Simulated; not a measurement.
# Simulated STM of Pd(110)-(2x1)-K surface alloy, part 3 of 4

What would an STM show on Pd(110)-(2x1)-K surface alloy at several biases?

Plane-wave DFT, PBE, built-in PAW (the session's first sound run).

So far, work function, upper face (eV): step 2 (relaxing the slab) 1.92.

**3. Images and spectra (continued)**

Level of this step: plane-wave DFT, PBE, built-in PAW; Tersoff-Hamann images.

Band density in the cb plane at fractional x = 0.000, with atoms of Pd and K within 0.2 Å of it.

Ten steps, logarithmic in the rise over the least value, from '0' (0.0 Å⁻³) to '9' (1.0 Å⁻³), each cell a mean:
```
02468997414788862157776431000000000000000000
01246775202567641024554321000000000000000000
00123432100234310002332211000000000000000000
00111111000011100000111100000000000000000000
01233442100234321000000000000000000000000000
02357775301467652100000000000000000000000000
12479998512689874200000110000000000000000000
12579998512799974210000110000000000000000000
12468887412578763100000010000000000000000000
01245654201355531000000000000000000000000000
00112221000122210000000000000000000000000000
00112221000122210001122110000000000000000000
01235654101356531013443211000000000000000000
01368886313688752146665421000000000000000000
02479997414899973158887531100000000000000000
```
Columns run along c (16.0 Å, from fractional 0.28 to 0.95 of the cell), rows up along b (5.5 Å). Atoms in or near the plane, at fractional coordinates: Pd at (0.36, 0.00), Pd at (0.36, 0.50), Pd at (0.47, 0.00), Pd at (0.48, 0.50), Pd at (0.59, 0.00), K at (0.64, 0.50).

Band density in the cb plane at fractional x = 0.000, with atoms of Pd and K within 0.2 Å of it.

Values in Å⁻³, 8 rows by 16 columns, each cell a mean:
```
0.0 0.6 0.7 0.0 0.7 0.4 0.1 0.8 0.2 0.0 0.0 0.0 0.0 0.0 0.0 0.0
0.0 0.1 0.1 0.0 0.1 0.0 0.0 0.1 0.1 0.0 0.0 0.0 0.0 0.0 0.0 0.0
0.0 0.1 0.2 0.0 0.1 0.1 0.0 0.0 0.0 0.0 0.0 0.0 0.0 0.0 0.0 0.0
0.0 0.9 1.1 0.1 0.7 0.6 0.0 0.0 0.0 0.0 0.0 0.0 0.0 0.0 0.0 0.0
0.0 0.6 0.7 0.0 0.5 0.5 0.0 0.0 0.0 0.0 0.0 0.0 0.0 0.0 0.0 0.0
0.0 0.1 0.1 0.0 0.1 0.0 0.0 0.0 0.0 0.0 0.0 0.0 0.0 0.0 0.0 0.0
0.0 0.1 0.2 0.0 0.1 0.1 0.0 0.2 0.1 0.0 0.0 0.0 0.0 0.0 0.0 0.0
0.0 0.8 1.0 0.1 0.9 0.5 0.1 1.1 0.3 0.0 0.0 0.0 0.0 0.0 0.0 0.0
```
Columns run along c (16.0 Å, from fractional 0.28 to 0.95 of the cell), rows up along b (5.5 Å). Atoms in or near the plane, at fractional coordinates: Pd at (0.36, 0.00), Pd at (0.36, 0.50), Pd at (0.47, 0.00), Pd at (0.48, 0.50), Pd at (0.59, 0.00), K at (0.64, 0.50).

By hand: a state at energy E under a flat barrier decays with κ = 0.512 √(barrier in eV) Å⁻¹. For the window at +0.1 V the mean barrier is 1.86 − (+0.05) = 1.81 eV, so κ = 0.69 Å⁻¹ for states at the zone centre; the fit gives 0.57 Å⁻¹. It is smaller, as where the barrier has not reached its full height so near the surface.

Over the biases and setpoints the corrugation runs from 0.033 to 0.20 Å.

**4. Another functional: hamiltonian.xc = "lda"**

This step: plane-wave DFT, LDA, built-in PAW; Tersoff-Hamann images, but for the change named below.

The geometry is kept and the functional is LDA; other changes against the main runs: but for the change named below files.

input.yaml reads:

```yaml
crystal:
  lattice:
    - [3.89, 0.0, 0.0]
    - [0.0, 5.5012907576, 0.0]
    - [0.0, 0.0, 23.8252907576]
  atoms:
    - { symbol: Pd, position: [0.0, 0.0, 0.3567637468] }
    - { symbol: Pd, position: [0.0, 0.5, 0.3567637468] }
    - { symbol: Pd, position: [0.5, 0.25, 0.4144890734] }
    - { symbol: Pd, position: [0.5, 0.75, 0.4144890734] }
    - { symbol: Pd, position: [0.0, 0.0, 0.4721013526] }
    - { symbol: Pd, position: [0.0, 0.5, 0.4768538191] }
    - { symbol: Pd, position: [0.5, 0.2528418935, 0.5347111579] }
    - { symbol: Pd, position: [0.5, 0.7471581065, 0.5347111579] }
    - { symbol: Pd, position: [0.0, 0.0, 0.5862174712] }
    - { symbol: K, position: [0.0, 0.5, 0.6376621668] }
kpoints:
  mp_grid: { grid: [16, 12, 1] }
hamiltonian:
  xc: lda
scf:
  occupations: { method: fermi_dirac, width: 0.05 }
  convergence: { dr2_threshold: 1.0e-09 }
  n_extra_bands: 22
efield:
  axis: 3
  dipole_correction: true
  ramp_position: 0.97
  ramp_width: 0.06
output:
  band_densities: [{ e_range: [-0.5, 0] }, { e_range: [0, 0.5] }]
  write_potential: true
  write_density: true
  volumetric_format: npy
```

The run is started by

```
dft run input.yaml --threads 4 --pin off --max-ram 6144MiB --backend cpu --events-out ev --progress --plain --runs-dir out
```

Numbers of over 12 decimals in the logs are rounded to 6 here.

The program printed:

```text
[...]
Crystal: 10 atoms, lattice volume = 509.862 Å³
Basis set: ecut = 420 eV, 10013 PW (Γ)
Bands: 108, of which v1, the nominal top of the filled ones, is band 86 counted from 1 (85 counted from 0)
Symmetry: 4 space group operations
[...]
k-points: 63 of 192
[...]
SCF iter   1: F=—  HF=-63092.945175 eV  |F-HF|=—  |Δ(HF+E_count)|=         —  Δρ=1.08e-2  dr2=1.38e0  ethr=1.77e-3  p=0.268 e·Å  D=9.51e-2 V/Å  ΔV_dip=-2.27 eV  dr2_dipole=1.77e-1  V_vac-E_F(+/−)=2.56/4.83 eV  ⟨swp⟩=8.0  Hψ=31431  notcnv=0  defer=509
[...]
SCF iter  15: F=-63092.827998 eV  HF=-63092.827998 eV  |F-HF|=4.51e-10  |Δ(HF+E_count)|=   2.78e-9  Δρ=2.03e-7  dr2=4.89e-10  ethr=1.00e-12  p=0.363 e·Å  D=1.29e-1 V/Å  ΔV_dip=-3.07 eV  dr2_dipole=5.97e-11  V_vac-E_F(+/−)=2.11/5.18 eV  ⟨swp⟩=14.9  Hψ=28456  notcnv=0
SCF 1 converged in 15 iterations: F = -63092.827998 eV  dr2 = 4.89e-10
[...]
SCF converged after 15 iterations
Free energy (F): -63092.827998 eV
[...]
Internal energy: -63092.670949 eV  (E = F + TS)
E sigma→0 (E₀):  -63092.749474 eV
Entropy (-TS):   -0.157049 eV (-15.705 meV/atom)
Fermi energy:    2.862006 eV
Dipole field:    D = 0.128781 V/Å  (p = 0.362864 e·Å, saw-weighted, corrected)
Work function:   Φ+ = 2.1143 eV   Φ− = 5.1825 eV
[...]
--- Band table (eV; the first three rows and the last of 63) ---
  k-point 0: bands = [... 82 lower, 2.7052, 2.7731, 2.8631, 2.9133, 3.0295, 3.2221, 4.0158, 4.8476, ... 18 higher]
  k-point 1: bands = [... 82 lower, 2.7129, 2.7547, 2.8801, 2.9148, 3.0030, 3.2050, 4.0234, 4.5118, ... 18 higher]
  k-point 2: bands = [... 82 lower, 2.6988, 2.7885, 2.9028, 2.9419, 2.9496, 3.1790, 3.7657, 4.0338, ... 18 higher]
  k-point 62: bands = [... 82 lower, 2.3218, 2.3562, 2.6032, 3.3636, 3.6185, 3.7126, 3.8160, 4.8865, ... 18 higher]
--- Band densities, each state counted as filled ---
  window                                       electrons  max residual (eV)  cut levels
  e_range: [-0.5, 0]                           11.260417             2.9e-6           0
  e_range: [0, 0.5]                             4.947917             1.0e-5           0
```

Run time: 2.5 min. Hardware: 4 threads of Arm Neoverse V2, shared host; peak memory 3.8 GiB; 9.8 min of CPU time.

This step gave:

- energy at zero smearing: -63092.7495 eV
- work function, upper face: 2.114 eV
- work function, lower face: 5.183 eV
- dipole along the normal: 0.3629 e·Å
- decay constant at -0.5 V: 0.7472 Å⁻¹
- decay constant at +0.5 V: 0.6559 Å⁻¹
- step between the vacuum levels: -3.068 eV

Tip height over the top atom over a1 and a2. Constant current at the density 1.116e-04 e/Å^3, sample bias -0.5 V.

Values in Å, 12 rows by 16 columns, each cell a mean:
```
3.11 3.11 3.09 3.07 3.05 3.02 2.99 2.98 2.98 2.98 3.00 3.03 3.06 3.08 3.10 3.11
3.09 3.09 3.07 3.05 3.03 3.00 2.98 2.97 2.96 2.97 2.99 3.01 3.04 3.06 3.08 3.09
3.06 3.06 3.04 3.02 3.00 2.98 2.96 2.95 2.94 2.95 2.97 2.99 3.01 3.03 3.05 3.06
3.02 3.01 3.00 2.99 2.97 2.95 2.93 2.92 2.92 2.92 2.94 2.95 2.97 2.99 3.01 3.02
2.99 2.98 2.97 2.96 2.94 2.93 2.91 2.90 2.90 2.91 2.92 2.93 2.95 2.96 2.98 2.98
2.97 2.97 2.96 2.94 2.93 2.91 2.90 2.89 2.89 2.90 2.91 2.92 2.93 2.95 2.96 2.97
2.98 2.97 2.96 2.95 2.93 2.92 2.91 2.90 2.90 2.90 2.91 2.92 2.94 2.96 2.97 2.98
3.00 3.00 2.99 2.97 2.96 2.94 2.92 2.91 2.91 2.92 2.93 2.95 2.96 2.98 2.99 3.00
3.04 3.04 3.02 3.01 2.99 2.97 2.95 2.93 2.93 2.94 2.95 2.97 2.99 3.02 3.03 3.04
3.08 3.08 3.06 3.04 3.02 3.00 2.97 2.96 2.96 2.96 2.98 3.00 3.03 3.05 3.07 3.08
3.11 3.10 3.09 3.07 3.04 3.01 2.99 2.98 2.97 2.98 3.00 3.02 3.05 3.08 3.09 3.11
3.12 3.11 3.10 3.08 3.05 3.02 3.00 2.98 2.98 2.99 3.01 3.03 3.06 3.09 3.11 3.12
```
Columns: a1 from 0 to 0.963; rows upwards: a2 from 0 to 0.95.

Tip height over the top atom over a1 and a2. Constant current at the density 6.775e-04 e/Å^3, sample bias +0.5 V.

Values in Å, 12 rows by 16 columns, each cell a mean:
```
3.023 3.020 3.012 3.000 2.987 2.973 2.961 2.954 2.952 2.956 2.966 2.978 2.992 3.006 3.015 3.022
3.025 3.022 3.015 3.004 2.991 2.979 2.968 2.962 2.960 2.964 2.973 2.984 2.997 3.009 3.018 3.024
3.027 3.024 3.018 3.008 2.998 2.987 2.977 2.972 2.970 2.974 2.981 2.991 3.002 3.013 3.020 3.026
3.027 3.025 3.020 3.012 3.004 2.995 2.988 2.983 2.983 2.985 2.991 2.999 3.007 3.016 3.022 3.026
3.026 3.024 3.020 3.014 3.007 3.001 2.994 2.991 2.990 2.992 2.997 3.003 3.010 3.017 3.022 3.025
3.024 3.023 3.020 3.014 3.009 3.003 2.998 2.995 2.994 2.996 3.000 3.005 3.011 3.017 3.021 3.024
3.025 3.023 3.020 3.014 3.008 3.002 2.996 2.993 2.992 2.994 2.999 3.004 3.010 3.017 3.021 3.024
3.026 3.024 3.020 3.013 3.005 2.998 2.991 2.987 2.986 2.988 2.994 3.001 3.009 3.016 3.022 3.026
3.027 3.025 3.019 3.010 3.000 2.991 2.982 2.977 2.976 2.979 2.986 2.994 3.005 3.014 3.021 3.026
3.026 3.023 3.016 3.005 2.994 2.982 2.971 2.965 2.964 2.967 2.976 2.986 2.999 3.010 3.019 3.025
3.024 3.020 3.013 3.001 2.988 2.975 2.964 2.957 2.955 2.959 2.968 2.980 2.994 3.007 3.016 3.022
3.023 3.019 3.011 2.999 2.985 2.972 2.960 2.952 2.951 2.954 2.964 2.977 2.991 3.005 3.015 3.021
```
Columns: a1 from 0 to 0.963; rows upwards: a2 from 0 to 0.95.

The work function comes to 2.11 eV, +0.26 eV from the first level.

**5. Another functional: hamiltonian.xc = "rpbe"**

This step: plane-wave DFT, RPBE, built-in PAW; Tersoff-Hamann images, but for the change named below.

The geometry is kept and the functional is RPBE; other changes against the main runs: but for the change named below files.

input.yaml: that of step 4 with these lines changed.

```diff
@@ -19,3 +19,3 @@
 hamiltonian:
-  xc: lda
+  xc: rpbe
 scf:
```

The program printed:

```text
[...]
Crystal: 10 atoms, lattice volume = 509.862 Å³
Basis set: ecut = 420 eV, 10013 PW (Γ)
Bands: 108, of which v1, the nominal top of the filled ones, is band 86 counted from 1 (85 counted from 0)
Symmetry: 4 space group operations
[...]
k-points: 63 of 192
[...]
SCF iter   1: F=—  HF=-64364.710686 eV  |F-HF|=—  |Δ(HF+E_count)|=         —  Δρ=7.78e-3  dr2=1.36e0  ethr=1.77e-3  p=0.268 e·Å  D=9.51e-2 V/Å  ΔV_dip=-2.27 eV  dr2_dipole=4.58e-1  V_vac-E_F(+/−)=2.30/4.57 eV  ⟨swp⟩=7.0  Hψ=28826  notcnv=0  defer=518
[...]
SCF iter  14: F=-64364.674669 eV  HF=-64364.674669 eV  |F-HF|=5.82e-11  |Δ(HF+E_count)|=   1.19e-9  Δρ=2.25e-7  dr2=4.74e-10  ethr=1.00e-12  p=0.337 e·Å  D=1.19e-1 V/Å  ΔV_dip=-2.85 eV  dr2_dipole=1.41e-11  V_vac-E_F(+/−)=1.74/4.59 eV  ⟨swp⟩=14.8  Hψ=24921  notcnv=0
SCF 1 converged in 14 iterations: F = -64364.674669 eV  dr2 = 4.74e-10
[...]
SCF converged after 14 iterations
Free energy (F): -64364.674669 eV
[...]
Internal energy: -64364.520431 eV  (E = F + TS)
E sigma→0 (E₀):  -64364.597550 eV
Entropy (-TS):   -0.154238 eV (-15.424 meV/atom)
Fermi energy:    3.354940 eV
Dipole field:    D = 0.119449 V/Å  (p = 0.336568 e·Å, saw-weighted, corrected)
Work function:   Φ+ = 1.7448 eV   Φ− = 4.5908 eV
[...]
--- Band table (eV; the first three rows and the last of 63) ---
  k-point 0: bands = [... 82 lower, 3.1783, 3.2678, 3.3442, 3.4025, 3.5200, 3.7096, 4.2785, 5.2619, ... 18 higher]
  k-point 1: bands = [... 82 lower, 3.2068, 3.2452, 3.3638, 3.4055, 3.4938, 3.6926, 4.2972, 5.0574, ... 18 higher]
  k-point 2: bands = [... 82 lower, 3.1802, 3.2798, 3.3974, 3.4303, 3.4402, 3.6667, 4.2403, 4.4719, ... 18 higher]
  k-point 62: bands = [... 82 lower, 2.8038, 2.8303, 3.0892, 3.9070, 4.1699, 4.2706, 4.3690, 5.4383, ... 18 higher]
--- Band densities, each state counted as filled ---
  window                                       electrons  max residual (eV)  cut levels
  e_range: [-0.5, 0]                           11.104167             5.0e-6           0
  e_range: [0, 0.5]                             4.750000             1.0e-4           0
```

Wall time 2.3 min (4 threads); peak memory 3.8 GiB; 9.3 min of CPU time.

This step gave:

```yaml
energy_at_zero_smearing: -64364.5975 eV
work_function_upper_face: 1.745 eV
work_function_lower_face: 4.591 eV
dipole_along_the_normal: 0.3366 e·Å
decay_constant_at_minus_0p5_v: 0.5991 Å⁻¹
decay_constant_at_plus_0p5_v: 0.5202 Å⁻¹
step_between_the_vacuum_levels: -2.846 eV
```

Tip height over the top atom over a1 and a2. Constant current at the density 1.674e-04 e/Å^3, sample bias -0.5 V.

Ten even steps from '0' (2.91 Å) to '9' (3.08 Å):
```
999887654211000011245678899
999877653210000001235677899
998876543210000001234567889
888876543210000001234567888
888776543210000001234567788
888876543211000011234567888
998876543321000012334567889
999887654321100112345678899
999887654322111122345678899
999987654322111122345678999
999887654322111122345678899
999887654321100112345678899
998876543321000012334567889
888876543211000011234567888
888776543210000001234567788
888876543210000001234567888
998876543210000001234567889
999877653210000001235677899
999887654211000011245678899
999887654211000011245678899
```
Columns: a1 from 0 to 0.963; rows upwards: a2 from 0 to 0.95.

Tip height over the top atom over a1 and a2. Constant current at the density 1.065e-03 e/Å^3, sample bias +0.5 V.

Values in Å, 12 rows by 16 columns, each cell a mean:
```
2.98 2.97 2.96 2.94 2.92 2.89 2.87 2.86 2.86 2.87 2.88 2.90 2.93 2.95 2.96 2.97
3.00 2.99 2.98 2.96 2.94 2.92 2.90 2.89 2.89 2.89 2.91 2.93 2.95 2.97 2.98 2.99
3.03 3.03 3.01 3.00 2.98 2.96 2.94 2.93 2.92 2.93 2.95 2.96 2.98 3.00 3.02 3.03
3.08 3.08 3.07 3.05 3.03 3.01 2.99 2.97 2.97 2.98 2.99 3.01 3.04 3.06 3.07 3.08
3.12 3.12 3.11 3.09 3.06 3.04 3.02 3.01 3.01 3.01 3.03 3.05 3.07 3.10 3.11 3.12
3.14 3.14 3.13 3.11 3.08 3.06 3.04 3.03 3.02 3.03 3.05 3.07 3.09 3.12 3.13 3.14
3.13 3.13 3.12 3.10 3.08 3.05 3.03 3.02 3.02 3.02 3.04 3.06 3.08 3.11 3.12 3.13
3.10 3.09 3.08 3.06 3.04 3.02 3.00 2.99 2.99 2.99 3.01 3.03 3.05 3.07 3.09 3.10
3.05 3.05 3.04 3.02 3.00 2.98 2.96 2.95 2.95 2.95 2.97 2.99 3.01 3.03 3.04 3.05
3.01 3.00 2.99 2.97 2.95 2.93 2.91 2.90 2.90 2.90 2.92 2.94 2.96 2.98 3.00 3.01
2.98 2.98 2.96 2.94 2.92 2.90 2.88 2.87 2.87 2.87 2.89 2.91 2.93 2.95 2.97 2.98
2.97 2.96 2.95 2.93 2.91 2.89 2.87 2.86 2.85 2.86 2.88 2.90 2.92 2.94 2.96 2.97
```
Columns: a1 from 0 to 0.963; rows upwards: a2 from 0 to 0.95.

The work function comes to 1.74 eV, -0.11 eV from the first level.

**6. A changed input**

This step: plane-wave DFT, PBE, built-in PAW; Tersoff-Hamann images.

A run with a changed input: it repeats the earlier run that gave the images with kpoints.mp_grid.grid from [16, 12, 1] to [4, 3, 1]; its output block differs too.

input.yaml: that of step 5 with these lines changed.

```diff
@@ -17,5 +17,5 @@
 kpoints:
-  mp_grid: { grid: [16, 12, 1] }
+  mp_grid: { grid: [4, 3, 1] }
 hamiltonian:
-  xc: rpbe
+  xc: pbe
 scf:
```

The program printed:

```text
[...]
Crystal: 10 atoms, lattice volume = 509.862 Å³
Basis set: ecut = 420 eV, 10013 PW (Γ)
Bands: 108, of which v1, the nominal top of the filled ones, is band 86 counted from 1 (85 counted from 0)
Symmetry: 4 space group operations
[...]
k-points: 6 of 12
[...]
SCF iter   1: F=—  HF=-64290.437899 eV  |F-HF|=—  |Δ(HF+E_count)|=         —  Δρ=6.34e-3  dr2=7.11e-1  ethr=1.77e-3  p=0.268 e·Å  D=9.51e-2 V/Å  ΔV_dip=-2.27 eV  dr2_dipole=1.68e-1  V_vac-E_F(+/−)=2.36/4.62 eV  ⟨swp⟩=7.7  Hψ=2955  notcnv=0  defer=39
[...]
SCF iter  15: F=-64290.414405 eV  HF=-64290.414405 eV  |F-HF|=1.16e-10  |Δ(HF+E_count)|=  3.13e-10  Δρ=1.51e-7  dr2=2.12e-10  ethr=1.00e-12  p=0.345 e·Å  D=1.22e-1 V/Å  ΔV_dip=-2.92 eV  dr2_dipole=9.19e-13  V_vac-E_F(+/−)=1.89/4.80 eV  ⟨swp⟩=15.7  Hψ=2419  notcnv=0
SCF 1 converged in 15 iterations: F = -64290.414405 eV  dr2 = 2.12e-10
[...]
SCF converged after 15 iterations
Free energy (F): -64290.414405 eV
[...]
Internal energy: -64290.252715 eV  (E = F + TS)
E sigma→0 (E₀):  -64290.333560 eV
Entropy (-TS):   -0.161690 eV (-16.169 meV/atom)
Fermi energy:    3.180173 eV
Dipole field:    D = 0.122403 V/Å  (p = 0.344891 e·Å, saw-weighted, corrected)
Work function:   Φ+ = 1.8857 eV   Φ− = 4.8021 eV
[...]
--- Band table (eV; the first three rows and the last of 6) ---
  k-point 0: bands = [... 82 lower, 3.0257, 3.0931, 3.1906, 3.2353, 3.3306, 3.5609, 4.2415, 5.1770, ... 18 higher]
  k-point 1: bands = [... 82 lower, 2.8828, 3.0389, 3.0419, 3.0983, 3.1870, 3.3244, 3.5110, 3.5727, ... 18 higher]
  k-point 2: bands = [... 82 lower, 2.9246, 3.1584, 3.2122, 3.3063, 3.3960, 3.4171, 4.6738, 5.2339, ... 18 higher]
  k-point 5: bands = [... 82 lower, 2.6980, 2.7000, 2.9543, 3.4591, 3.5006, 4.4071, 4.6368, 4.8173, ... 18 higher]
--- Band densities, each state counted as filled ---
  window                                       electrons  max residual (eV)  cut levels
  e_range: [-0.5, 0]                           11.833333             2.1e-6           0
  e_range: [0, 0.5]                             5.000000             3.1e-5           0
```

The job ended after 13 s (4 threads; peak memory 1.5 GiB; 49 s of CPU time).

```
                                    quantity  this run  earlier run  difference
              work function, upper face (eV)     1.886        1.857       0.029
              work function, lower face (eV)     4.802        4.779       0.023
               dipole along the normal (e·Å)    0.3449       0.3455     -6.4e-4
              decay constant at -0.5 V (Å⁻¹)    0.7233       0.6640       0.059
corrugation at -0.5 V, setpoint from 3 Å (Å)    0.1496       0.1876      -0.038
              decay constant at +0.5 V (Å⁻¹)    0.5885       0.5865      0.0021
corrugation at +0.5 V, setpoint from 3 Å (Å)    0.1572       0.1433       0.014
```

What moves beyond 0.01 in its unit (for the dipole 0.5 % and 5e-5 e·Å, for corrugations under 0.1 Å a tenth of their size): decay constant at -0.5 V (+0.0593 Å⁻¹), corrugation at -0.5 V, setpoint from 3 Å (-0.038 Å), work function, upper face (+0.0286 eV), work function, lower face (+0.0231 eV) and corrugation at +0.5 V, setpoint from 3 Å (+0.0139 Å).

The change shows in the results, which are not taken further.

(Continued in part 4 of 4.)

[Logs are printed without paths, hosts, clocks, repeated set-up lines and the standing remarks that a program may print on its own settings, such as how far it seeks lower states.]

[Hosts, paths, dates, database ids (printed as entryN), source tags and the programs' standing remarks are cut or masked in the printed files.]
